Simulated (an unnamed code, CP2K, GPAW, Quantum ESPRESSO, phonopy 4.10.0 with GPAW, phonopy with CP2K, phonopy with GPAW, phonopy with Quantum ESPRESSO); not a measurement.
# SrLiI3 (Pm-3m): modes at Γ in several programs, part 2 of 3

Is this structure of SrLiI3 (Pm-3m) stable at the zone centre, and do the programs agree?

Quantum ESPRESSO 7.5; DFT LDA, plane waves, GBRV ultrasoft pseudopotentials (first level; the others are named where they enter).

So far, highest optical zone-centre mode (no LO-TO term) (cm⁻¹): step 5 (from forces to phonons, Quantum ESPRESSO LDA (own cell)) 166.

The structure was built from a prototype and need not be the compound's stable phase.

### Step 7. Forces on displaced atoms, GPAW LDA (own cell)

Level of this step: DFT LDA, scalar-relativistic, plane waves, GPAW PAW setups (GPAW).

The input, forces.py:

```python
import os
import numpy as np
from ase.io import read, write
from gpaw import GPAW, PW, FermiDirac
from glob import glob
from ase.parallel import parprint, world

def calculator(label):
    return GPAW(mode=PW(650), xc='LDA', kpts={'size': (4, 4, 4), 'gamma': True}, occupations=FermiDirac(0.01),
                convergence={'forces': 1e-4, 'density': 1e-7}, maxiter=200, txt=label + '.txt')

forces = []
for name in sorted(glob('POSCAR-*')):
    atoms = read(name, format='vasp')
    atoms.calc = calculator(name.replace('POSCAR', 'disp'))
    forces.append(atoms.get_forces())
    parprint(name, 'energy', round(atoms.get_potential_energy(), 6), 'eV  largest force', round(float(abs(forces[-1]).max()), 5), 'eV/A', flush=True)
if world.rank == 0:
    np.save('forces.npy', np.array(forces))
```

The input, POSCAR:

```
Li Sr I 
 1.0000000000000000
     6.2065158999999994    0.0000000000000000    0.0000000000000000
     0.0000000000000000    6.2065158999999994    0.0000000000000000
     0.0000000000000000    0.0000000000000000    6.2065158999999994
 Li  Sr  I  
   1   1   3
Direct
  0.0000000000000000  0.0000000000000000  0.0000000000000000
  0.5000000000000000  0.5000000000000000  0.5000000000000000
  0.5000000000000000  0.5000000000000000  0.0000000000000000
  0.5000000000000000  0.0000000000000000  0.5000000000000000
  0.0000000000000000  0.5000000000000000  0.5000000000000000
```

The input, displace.py:

```python
import phonopy
from phonopy.interface.calculator import read_crystal_structure, write_supercells_with_displacements

cell, info = read_crystal_structure('POSCAR', interface_mode='vasp')
ph = phonopy.Phonopy(cell, supercell_matrix=[1, 1, 1], primitive_matrix='P')
ph.generate_displacements(distance=0.01)
write_supercells_with_displacements('vasp', ph.supercell, ph.supercells_with_displacements)
ph.save('phonopy_disp.yaml')
print(len(ph.supercells_with_displacements), 'displaced supercells of', len(ph.supercell), 'atoms')
```

On the command line:

```console
$ python displace.py
$ mpirun -n 2 gpaw python forces.py
```

The log of the run:

```text
POSCAR-001 energy -15.670625 eV  largest force 0.00574 eV/A
POSCAR-002 energy -15.670359 eV  largest force 0.05148 eV/A
POSCAR-003 energy -15.670448 eV  largest force 0.04318 eV/A
```

Worked out from the results:

- net force left over, by displaced cell: 0, 0, 0 eV/Å

The largest force components lie between 0.0057 and 0.051 eV/Å. The forces are taken at 650 eV, well under the cutoff of the relaxation, so they carry a larger basis error.

### Step 8. Force constants by phonopy, GPAW LDA (own cell)

The input, phonons.py:

```python
import numpy as np
import phonopy

ph = phonopy.load('phonopy_disp.yaml', produce_fc=False, is_nac=False)
f = np.load('forces.npy')
ph.forces = f - f.mean(axis=1, keepdims=True)
ph.produce_force_constants()
ph.symmetrize_force_constants()
ph.run_qpoints([[0, 0, 0]])
print('THz', np.round(ph.qpoints.frequencies[0], 3))
ph.set_irreps([0, 0, 0], degeneracy_tolerance=0.05)
ph.show_irreps()
```

On the command line:

```console
$ python phonons.py
```

The log of the run:

```text
THz [-4.573 -4.573 -4.573 -0.791 -0.791 -0.791 -0.    -0.     0.     0.989
  0.989  0.989  4.951  4.951  4.951]

-------------------------------
  Irreducible representations
-------------------------------
q-point: [0. 0. 0.]
Point group: m-3m
Point group at q-point: m-3m

Original rotation matrices:

     1         2         3         4         5         6
 --------  --------  --------  --------  --------  --------
  1  0  0  -1  0  0   0 -1  0   0  1  0  -1  0  0   1  0  0
  0  1  0   0 -1  0   1  0  0  -1  0  0   0 -1  0   0  1  0
  0  0  1   0  0 -1   0  0  1   0  0 -1   0  0  1   0  0 -1

     7         8         9        10        11        12
 --------  --------  --------  --------  --------  --------
  0  1  0   0 -1  0   1  0  0  -1  0  0   0 -1  0   0  1  0
 -1  0  0   1  0  0   0 -1  0   0  1  0  -1  0  0   1  0  0
  0  0  1   0  0 -1   0  0 -1   0  0  1   0  0 -1   0  0  1

    13        14        15        16        17        18
 --------  --------  --------  --------  --------  --------
 -1  0  0   1  0  0   0  1  0   0 -1  0   0  0  1   0  0 -1
  0  1  0   0 -1  0   1  0  0  -1  0  0   1  0  0  -1  0  0
  0  0 -1   0  0  1   0  0 -1   0  0  1   0  1  0   0 -1  0

    19        20        21        22        23        24
 --------  --------  --------  --------  --------  --------
  0  0  1   0  0 -1   0  0  1   0  0 -1   0  0  1   0  0 -1
  0 -1  0   0  1  0  -1  0  0   1  0  0   0  1  0   0 -1  0
  1  0  0  -1  0  0   0 -1  0   0  1  0  -1  0  0   1  0  0

    25        26        27        28        29        30
 --------  --------  --------  --------  --------  --------
  0  0 -1   0  0  1   0  0 -1   0  0  1   0  0 -1   0  0  1
  1  0  0  -1  0  0   0 -1  0   0  1  0  -1  0  0   1  0  0
  0 -1  0   0  1  0  -1  0  0   1  0  0   0  1  0   0 -1  0

    31        32        33        34        35        36
 --------  --------  --------  --------  --------  --------
  0  0 -1   0  0  1   0  1  0   0 -1  0   1  0  0  -1  0  0
[...]
37        38        39        40        41        42
 --------  --------  --------  --------  --------  --------
[...]
43        44        45        46        47        48
 --------  --------  --------  --------  --------  --------
[...]
Transformation matrix:

 1.000  0.000  0.000
 0.000  1.000  0.000
 0.000  0.000  1.000

Rotation matrices after transformation matrix:

     E         i        C4        S4       C4^2       sgh
 --------  --------  --------  --------  --------  --------
[...]
C4        S4       C4^2       sgh       C2        sgd
 --------  --------  --------  --------  --------  --------
[...]
C4^2       sgh       C2        sgd       C3        S6
 --------  --------  --------  --------  --------  --------
[...]
C2        sgd       C3        S6        C4        S4
 --------  --------  --------  --------  --------  --------
[...]
C3        S6        C2        sgd       C3        S6
 --------  --------  --------  --------  --------  --------
[...]
C4        S4        C3        S6        C4        S4
 --------  --------  --------  --------  --------  --------
[...]
0  1  0   0 -1  0   0  0  1   0  0 -1   0  0  1   0  0 -1
  1  0  0  -1  0  0   1  0  0  -1  0  0   0 -1  0   0  1  0

    C3        S6        C2        sgd       C3        S6
 --------  --------  --------  --------  --------  --------
  0 -1  0   0  1  0  -1  0  0   1  0  0   0 -1  0   0  1  0
  0  0  1   0  0 -1   0  0  1   0  0 -1   0  0 -1   0  0  1
 -1  0  0   1  0  0   0  1  0   0 -1  0   1  0  0  -1  0  0

    C2        sgd       C3        S6        C4        S4
 --------  --------  --------  --------  --------  --------
 -1  0  0   1  0  0   0  1  0   0 -1  0   1  0  0  -1  0  0
  0  0 -1   0  0  1   0  0 -1   0  0  1   0  0 -1   0  0  1
  0 -1  0   0  1  0  -1  0  0   1  0  0   0  1  0   0 -1  0

Character table:

  1 (  -4.573): T1u
    ( 3,   0.0) ( 3, 180.0) ( 1,   0.0) ( 1, 180.0) ( 1, 180.0) ( 1,   0.0)
    ( 1,   0.0) ( 1, 180.0) ( 1, 180.0) ( 1,   0.0) ( 1, 180.0) ( 1,   0.0)
    ( 1, 180.0) ( 1,   0.0) ( 1, 180.0) ( 1,   0.0) ( 0,   0.0) ( 0,   0.0)
    ( 1, 180.0) ( 1,   0.0) ( 0,   0.0) ( 0,   0.0) ( 1,   0.0) ( 1, 180.0)
    ( 0,   0.0) ( 0,   0.0) ( 1, 180.0) ( 1,   0.0) ( 0,   0.0) ( 0,   0.0)
    ( 1,   0.0) ( 1, 180.0) ( 0,   0.0) ( 0,   0.0) ( 1,   0.0) ( 1, 180.0)
    ( 0,   0.0) ( 0,   0.0) ( 1, 180.0) ( 1,   0.0) ( 0,   0.0) ( 0,   0.0)
    ( 1, 180.0) ( 1,   0.0) ( 0,   0.0) ( 0,   0.0) ( 1,   0.0) ( 1, 180.0)

  4 (  -0.791): T2u
    ( 3,   0.0) ( 3, 180.0) ( 1, 180.0) ( 1,   0.0) ( 1, 180.0) ( 1,   0.0)
    ( 1, 180.0) ( 1,   0.0) ( 1, 180.0) ( 1,   0.0) ( 1,   0.0) ( 1, 180.0)
    ( 1, 180.0) ( 1,   0.0) ( 1,   0.0) ( 1, 180.0) ( 0,   0.0) ( 0,   0.0)
    ( 1,   0.0) ( 1, 180.0) ( 0,   0.0) ( 0,   0.0) ( 1, 180.0) ( 1,   0.0)
    ( 0,   0.0) ( 0,   0.0) ( 1,   0.0) ( 1, 180.0) ( 0,   0.0) ( 0,   0.0)
    ( 1, 180.0) ( 1,   0.0) ( 0,   0.0) ( 0,   0.0) ( 1, 180.0) ( 1,   0.0)
    ( 0,   0.0) ( 0,   0.0) ( 1,   0.0) ( 1, 180.0) ( 0,   0.0) ( 0,   0.0)
    ( 1,   0.0) ( 1, 180.0) ( 0,   0.0) ( 0,   0.0) ( 1, 180.0) ( 1,   0.0)

  7 (   0.000): T1u
[...]
10 (   0.989): T1u
[...]
13 (   4.951): T1u
    ( 3,   0.0) ( 3, 180.0) ( 1,   0.0) ( 1, 180.0) ( 1, 180.0) ( 1,   0.0)
    ( 1,   0.0) ( 1, 180.0) ( 1, 180.0) ( 1,   0.0) ( 1, 180.0) ( 1,   0.0)
    ( 1, 180.0) ( 1,   0.0) ( 1, 180.0) ( 1,   0.0) ( 0,   0.0) ( 0,   0.0)
    ( 1, 180.0) ( 1,   0.0) ( 0,   0.0) ( 0,   0.0) ( 1,   0.0) ( 1, 180.0)
    ( 0,   0.0) ( 0,   0.0) ( 1, 180.0) ( 1,   0.0) ( 0,   0.0) ( 0,   0.0)
    ( 1,   0.0) ( 1, 180.0) ( 0,   0.0) ( 0,   0.0) ( 1,   0.0) ( 1, 180.0)
    ( 0,   0.0) ( 0,   0.0) ( 1, 180.0) ( 1,   0.0) ( 0,   0.0) ( 0,   0.0)
    ( 1, 180.0) ( 1,   0.0) ( 0,   0.0) ( 0,   0.0) ( 1,   0.0) ( 1, 180.0)
```

Numbers from this step:

| Property | Result |
| --- | --- |
| highest optical zone-centre mode (no LO-TO term) | 165.2 cm⁻¹ |
| lowest optical zone-centre mode | -152.6 cm⁻¹ |

No LO-TO term; unit eigenvectors of the mass-weighted matrix. Modes at Γ, with each element's share of the kinetic energy (negative means imaginary):

```csv
mode,frequency (cm⁻¹),symmetry,Li %,Sr %,I %
1,-152.6,T1u,97,0,3
2,-152.6,T1u,97,0,3
3,-152.6,T1u,97,0,3
4,-26.4,T2u,0,0,100
5,-26.4,T2u,0,0,100
6,-26.4,T2u,0,0,100
7,0.0,T1u,1,18,80
8,0.0,T1u,1,18,80
9,0.0,T1u,1,18,80
10,33.0,T1u,2,29,69
11,33.0,T1u,2,29,69
12,33.0,T1u,2,29,69
13,165.2,T1u,0,53,47
14,165.2,T1u,0,53,47
15,165.2,T1u,0,53,47
```

The highest optical mode goes from 165.7 cm⁻¹ in the first level to 165.2 cm⁻¹, in a cell 0.6 % larger.

### Step 9. The two compared: Quantum ESPRESSO LDA GBRV ultrasoft 45 (own cell) and GPAW LDA 650 (own cell)

Modes are matched by rank at each shared wavevector, so modes of unlike symmetry can be paired where their order differs.

Numbers from this step:

| Property | Result |
| --- | --- |
| root-mean-square difference | 0.38 cm⁻¹ |
| largest difference | 0.53 cm⁻¹ |

Mode numbers are those of the first run; the acoustic modes at Γ are left out. Frequencies side by side, by row:

```csv
q (reciprocal lattice),mode,Quantum ESPRESSO LDA GBRV ultrasoft 45 (own cell) (cm⁻¹),GPAW LDA 650 (own cell) (cm⁻¹)
0 0 0,1,-152.3,-152.6
0 0 0,2,-152.3,-152.6
0 0 0,3,-152.3,-152.6
0 0 0,4,-26.29,-26.39
0 0 0,5,-26.29,-26.39
0 0 0,6,-26.29,-26.39
0 0 0,10,33.45,33.01
0 0 0,11,33.45,33.01
0 0 0,12,33.45,33.01
0 0 0,13,165.7,165.2
0 0 0,14,165.7,165.2
0 0 0,15,165.7,165.2
```

The largest difference on the solved modes is 0.53 cm⁻¹, 0.32 % of the first level's highest frequency.

### Step 10. Forces on displaced atoms, GPAW LDA dzp

Atomic orbitals (dzp) on a grid make a smaller and less complete basis than plane waves.

This step: DFT LDA, scalar-relativistic, numerical atomic orbitals (dzp), GPAW PAW setups (GPAW 26.7.0).

forces.py, as its differences from that of step 7:

```diff
@@ -3,3 +3,3 @@
 from ase.io import read, write
-from gpaw import GPAW, PW, FermiDirac
+from gpaw import GPAW, FermiDirac
 from glob import glob
@@ -8,4 +8,4 @@
 def calculator(label):
-    return GPAW(mode=PW(650), xc='LDA', kpts={'size': (4, 4, 4), 'gamma': True}, occupations=FermiDirac(0.01),
-                convergence={'forces': 1e-4, 'density': 1e-7}, maxiter=200, txt=label + '.txt')
+    return GPAW(mode='lcao', basis='dzp', h=0.14, xc='LDA', kpts={'size': (4, 4, 4), 'gamma': True},
+                occupations=FermiDirac(0.01), convergence={'density': 1e-7}, maxiter=200, txt=label + '.txt')
```

The input, POSCAR:

```
Li Sr I 
 1.0000000000000000
     6.1945174999999990    0.0000000000000000    0.0000000000000000
     0.0000000000000000    6.1945174999999990    0.0000000000000000
     0.0000000000000000    0.0000000000000000    6.1945174999999990
 Li  Sr  I  
   1   1   3
Direct
  0.0000000000000000  0.0000000000000000  0.0000000000000000
  0.5000000000000000  0.5000000000000000  0.5000000000000000
  0.5000000000000000  0.5000000000000000  0.0000000000000000
  0.5000000000000000  0.0000000000000000  0.5000000000000000
  0.0000000000000000  0.5000000000000000  0.5000000000000000
```

displace.py is that of step 7.

On the command line:

```console
$ python displace.py
$ mpirun -n 2 gpaw python forces.py
```

The log of the run:

```text
POSCAR-001 energy -14.936416 eV  largest force 0.00644 eV/A
POSCAR-002 energy -14.936147 eV  largest force 0.05617 eV/A
POSCAR-003 energy -14.936297 eV  largest force 0.03972 eV/A
```

Worked out from the results:

```
net force left over, by displaced cell : 7.00e-4, 0.00345, 0.00876 eV/Å
```

The largest force components lie between 0.0064 and 0.056 eV/Å. The forces don't sum to zero: up to 0.0088 eV/Å is left over, a ripple of the grid that the frequencies inherit.

### Step 11. From forces to phonons, GPAW LDA dzp

phonons.py is that of step 8.

On the command line:

```console
$ python phonons.py
```

The log of the run:

```text
THz [-5.336 -5.336 -5.336 -1.764 -1.764 -1.764 -1.038 -1.038 -1.038 -0.
 -0.     0.     4.99   4.99   4.99 ]

-------------------------------
  Irreducible representations
-------------------------------
q-point: [0. 0. 0.]
Point group: m-3m
Point group at q-point: m-3m

Original rotation matrices:

     1         2         3         4         5         6
 --------  --------  --------  --------  --------  --------
  1  0  0  -1  0  0   0 -1  0   0  1  0  -1  0  0   1  0  0
  0  1  0   0 -1  0   1  0  0  -1  0  0   0 -1  0   0  1  0
  0  0  1   0  0 -1   0  0  1   0  0 -1   0  0  1   0  0 -1

     7         8         9        10        11        12
 --------  --------  --------  --------  --------  --------
[...]
13        14        15        16        17        18
 --------  --------  --------  --------  --------  --------
[...]
37        38        39        40        41        42
[...]
43        44        45        46        47        48
[...]
Transformation matrix:

 1.000  0.000  0.000
 0.000  1.000  0.000
[...]
C2        sgd       C3        S6        C4        S4
[...]
C3        S6        C2        sgd       C3        S6
[...]
C4        S4        C3        S6        C4        S4
[...]
C3        S6        C2        sgd       C3        S6
 --------  --------  --------  --------  --------  --------
[...]
C2        sgd       C3        S6        C4        S4
 --------  --------  --------  --------  --------  --------
[...]
0  0 -1   0  0  1   0  0 -1   0  0  1   0  0 -1   0  0  1
  0 -1  0   0  1  0  -1  0  0   1  0  0   0  1  0   0 -1  0

Character table:

  1 (  -5.336): T1u
    ( 3,   0.0) ( 3, 180.0) ( 1,   0.0) ( 1, 180.0) ( 1, 180.0) ( 1,   0.0)
    ( 1,   0.0) ( 1, 180.0) ( 1, 180.0) ( 1,   0.0) ( 1, 180.0) ( 1,   0.0)
    ( 1, 180.0) ( 1,   0.0) ( 1, 180.0) ( 1,   0.0) ( 0,   0.0) ( 0,   0.0)
[...]
4 (  -1.764): T2u
[...]
7 (  -1.038): T1u
[...]
10 (  -0.000): T1u
[...]
13 (   4.990): T1u
[...]
( 0,   0.0) ( 0,   0.0) ( 1, 180.0) ( 1,   0.0) ( 0,   0.0) ( 0,   0.0)
    ( 1, 180.0) ( 1,   0.0) ( 0,   0.0) ( 0,   0.0) ( 1,   0.0) ( 1, 180.0)
```

Numbers from this step:

- highest optical zone-centre mode (no LO-TO term): 166.4 cm⁻¹
- lowest optical zone-centre mode: -178 cm⁻¹

No LO-TO term; unit eigenvectors of the mass-weighted matrix. Modes at Γ, with each element's share of the kinetic energy (negative means imaginary):

```
mode  frequency (cm⁻¹)  symmetry  Li %  Sr %  I %
   1            -178.0       T1u    97     0    3
   2            -178.0       T1u    97     0    3
   3            -178.0       T1u    97     0    3
   4             -58.8       T2u     0     0  100
   5             -58.8       T2u     0     0  100
   6             -58.8       T2u     0     0  100
   7             -34.6       T1u     2    27   71
   8             -34.6       T1u     2    27   71
   9             -34.6       T1u     2    27   71
  10               0.0       T1u     1    18   80
  11               0.0       T1u     1    18   80
  12               0.0       T1u     1    18   80
  13             166.4       T1u     0    54   46
  14             166.4       T1u     0    54   46
  15             166.4       T1u     0    54   46
```

Displacements in mode 3 (-178.0 cm⁻¹), the largest set to 1:
```
Li1  0.00  0.17  1.00
Sr2  0.00  0.00  0.01
I3   0.00 -0.01  0.00
I4   0.00  0.00 -0.03
I5   0.00 -0.01 -0.03
```

Displacements in mode 9 (-34.6 cm⁻¹), the largest set to 1:
```
Li1  0.00  0.20 -0.95
Sr2  0.00 -0.21  1.00
I3   0.00  0.16  0.84
I4   0.00 -0.18 -0.74
I5   0.00  0.16 -0.74
```

The highest optical mode goes from 165.7 cm⁻¹ in the first level to 166.4 cm⁻¹ in the same cell.

### Step 12. The two compared: Quantum ESPRESSO LDA GBRV ultrasoft 45 (own cell) and GPAW LDA dzp

Worked out from the results:

- root-mean-square difference: 39.86 cm⁻¹
- largest difference: 68.07 cm⁻¹

Optical modes, paired by symmetry label. Frequencies side by side, by row:

| q (reciprocal lattice) | mode | Quantum ESPRESSO LDA GBRV ultrasoft 45 (own cell) (cm⁻¹) | GPAW LDA dzp (cm⁻¹) |
| --- | --- | --- | --- |
| 0 0 0 | 1 | -152.3 | -178 |
| 0 0 0 | 2 | -152.3 | -178 |
| 0 0 0 | 3 | -152.3 | -178 |
| 0 0 0 | 4 | -26.29 | -58.83 |
| 0 0 0 | 5 | -26.29 | -58.83 |
| 0 0 0 | 6 | -26.29 | -58.83 |
| 0 0 0 | 10 | 33.45 | -34.62 |
| 0 0 0 | 11 | 33.45 | -34.62 |
| 0 0 0 | 12 | 33.45 | -34.62 |
| 0 0 0 | 13 | 165.7 | 166.4 |
| 0 0 0 | 14 | 165.7 | 166.4 |
| 0 0 0 | 15 | 165.7 | 166.4 |

The largest difference on the solved modes is 68.1 cm⁻¹, 41 % of the first level's highest frequency, on a mode that goes from 33 to 35i cm⁻¹.

### Step 13. Forces on displaced atoms, CP2K GFN1-xTB

Extended tight binding keeps a minimal basis and fitted matrix elements, to save cost against DFT; its parameters were fitted to molecules.

This step: GFN1-xTB tight binding, periodic (CP2K 2026.2).

The input, forces.py:

```python
import os
import numpy as np
from ase.io import read, write
from ase.calculators.cp2k import CP2K
from glob import glob

INP = '''&FORCE_EVAL
 &DFT
  &QS
   METHOD xTB
   EPS_DEFAULT 1E-12
   &XTB
    GFN_TYPE 1
    DO_EWALD T
    CHECK_ATOMIC_CHARGES F
   &END
  &END
  &POISSON
   &EWALD
    EWALD_TYPE SPME
    ALPHA 1.0
    GMAX 75
   &END
  &END
  &KPOINTS
   SCHEME MONKHORST-PACK 4 4 4
   GAMMA_CENTERED T
  &END
  &SCF
   EPS_SCF 1E-6
   SCF_GUESS ATOMIC
   ADDED_MOS 10
   &DIAGONALIZATION
   &END
   &MIXING
    METHOD BROYDEN_MIXING
    ALPHA 0.2
    NBUFFER 10
   &END
   &SMEAR
    METHOD FERMI_DIRAC
    ELECTRONIC_TEMPERATURE 300
   &END
  &END
 &END
&END'''

def calculator(label):
    return CP2K(command='mpirun -n 2 cp2k.psmp -s', label=label, xc=None, basis_set=None, basis_set_file=None, potential_file=None,
                pseudo_potential=None, cutoff=None, max_scf=200, poisson_solver=None, stress_tensor=False, print_level='MEDIUM', inp=INP)

forces = []
for name in sorted(glob('POSCAR-*')):
    atoms = read(name, format='vasp')
    atoms.calc = calculator(name.replace('POSCAR', 'disp'))
    forces.append(atoms.get_forces())
    print(name, 'energy', round(atoms.get_potential_energy(), 6), 'eV  largest force', round(float(abs(forces[-1]).max()), 5), 'eV/A', flush=True)
    atoms.calc.close()
np.save('forces.npy', np.array(forces))
```

POSCAR is that of step 10.

displace.py, as its differences from that of step 10:

```diff
@@ -5,3 +5,3 @@
 ph = phonopy.Phonopy(cell, supercell_matrix=[1, 1, 1], primitive_matrix='P')
-ph.generate_displacements(distance=0.01)
+ph.generate_displacements(distance=0.03)
 write_supercells_with_displacements('vasp', ph.supercell, ph.supercells_with_displacements)
```

On the command line:

```console
$ python displace.py
$ python forces.py
```

The log of the run:

```text
POSCAR-001 energy -354.391976 eV  largest force 0.01412 eV/A
POSCAR-002 energy -354.389224 eV  largest force 0.20496 eV/A
POSCAR-003 energy -354.389775 eV  largest force 0.18783 eV/A
```

Numbers from this step:

| Quantity | Value |
| --- | --- |
| net force left over, by displaced cell | 0, 0, 0 eV/Å |

The largest force components lie between 0.014 and 0.20 eV/Å.

[end of part 2 of 3]

[Host names and launcher messages were left out of these logs when they were recorded.]

[Logs are printed without paths, hosts, clocks, repeated set-up lines and the standing remarks that a program may print on its own settings, such as how far it seeks lower states.]

[Hosts, paths, dates, database ids (printed as entryN), source tags and the programs' standing remarks are cut or masked in the printed files.]
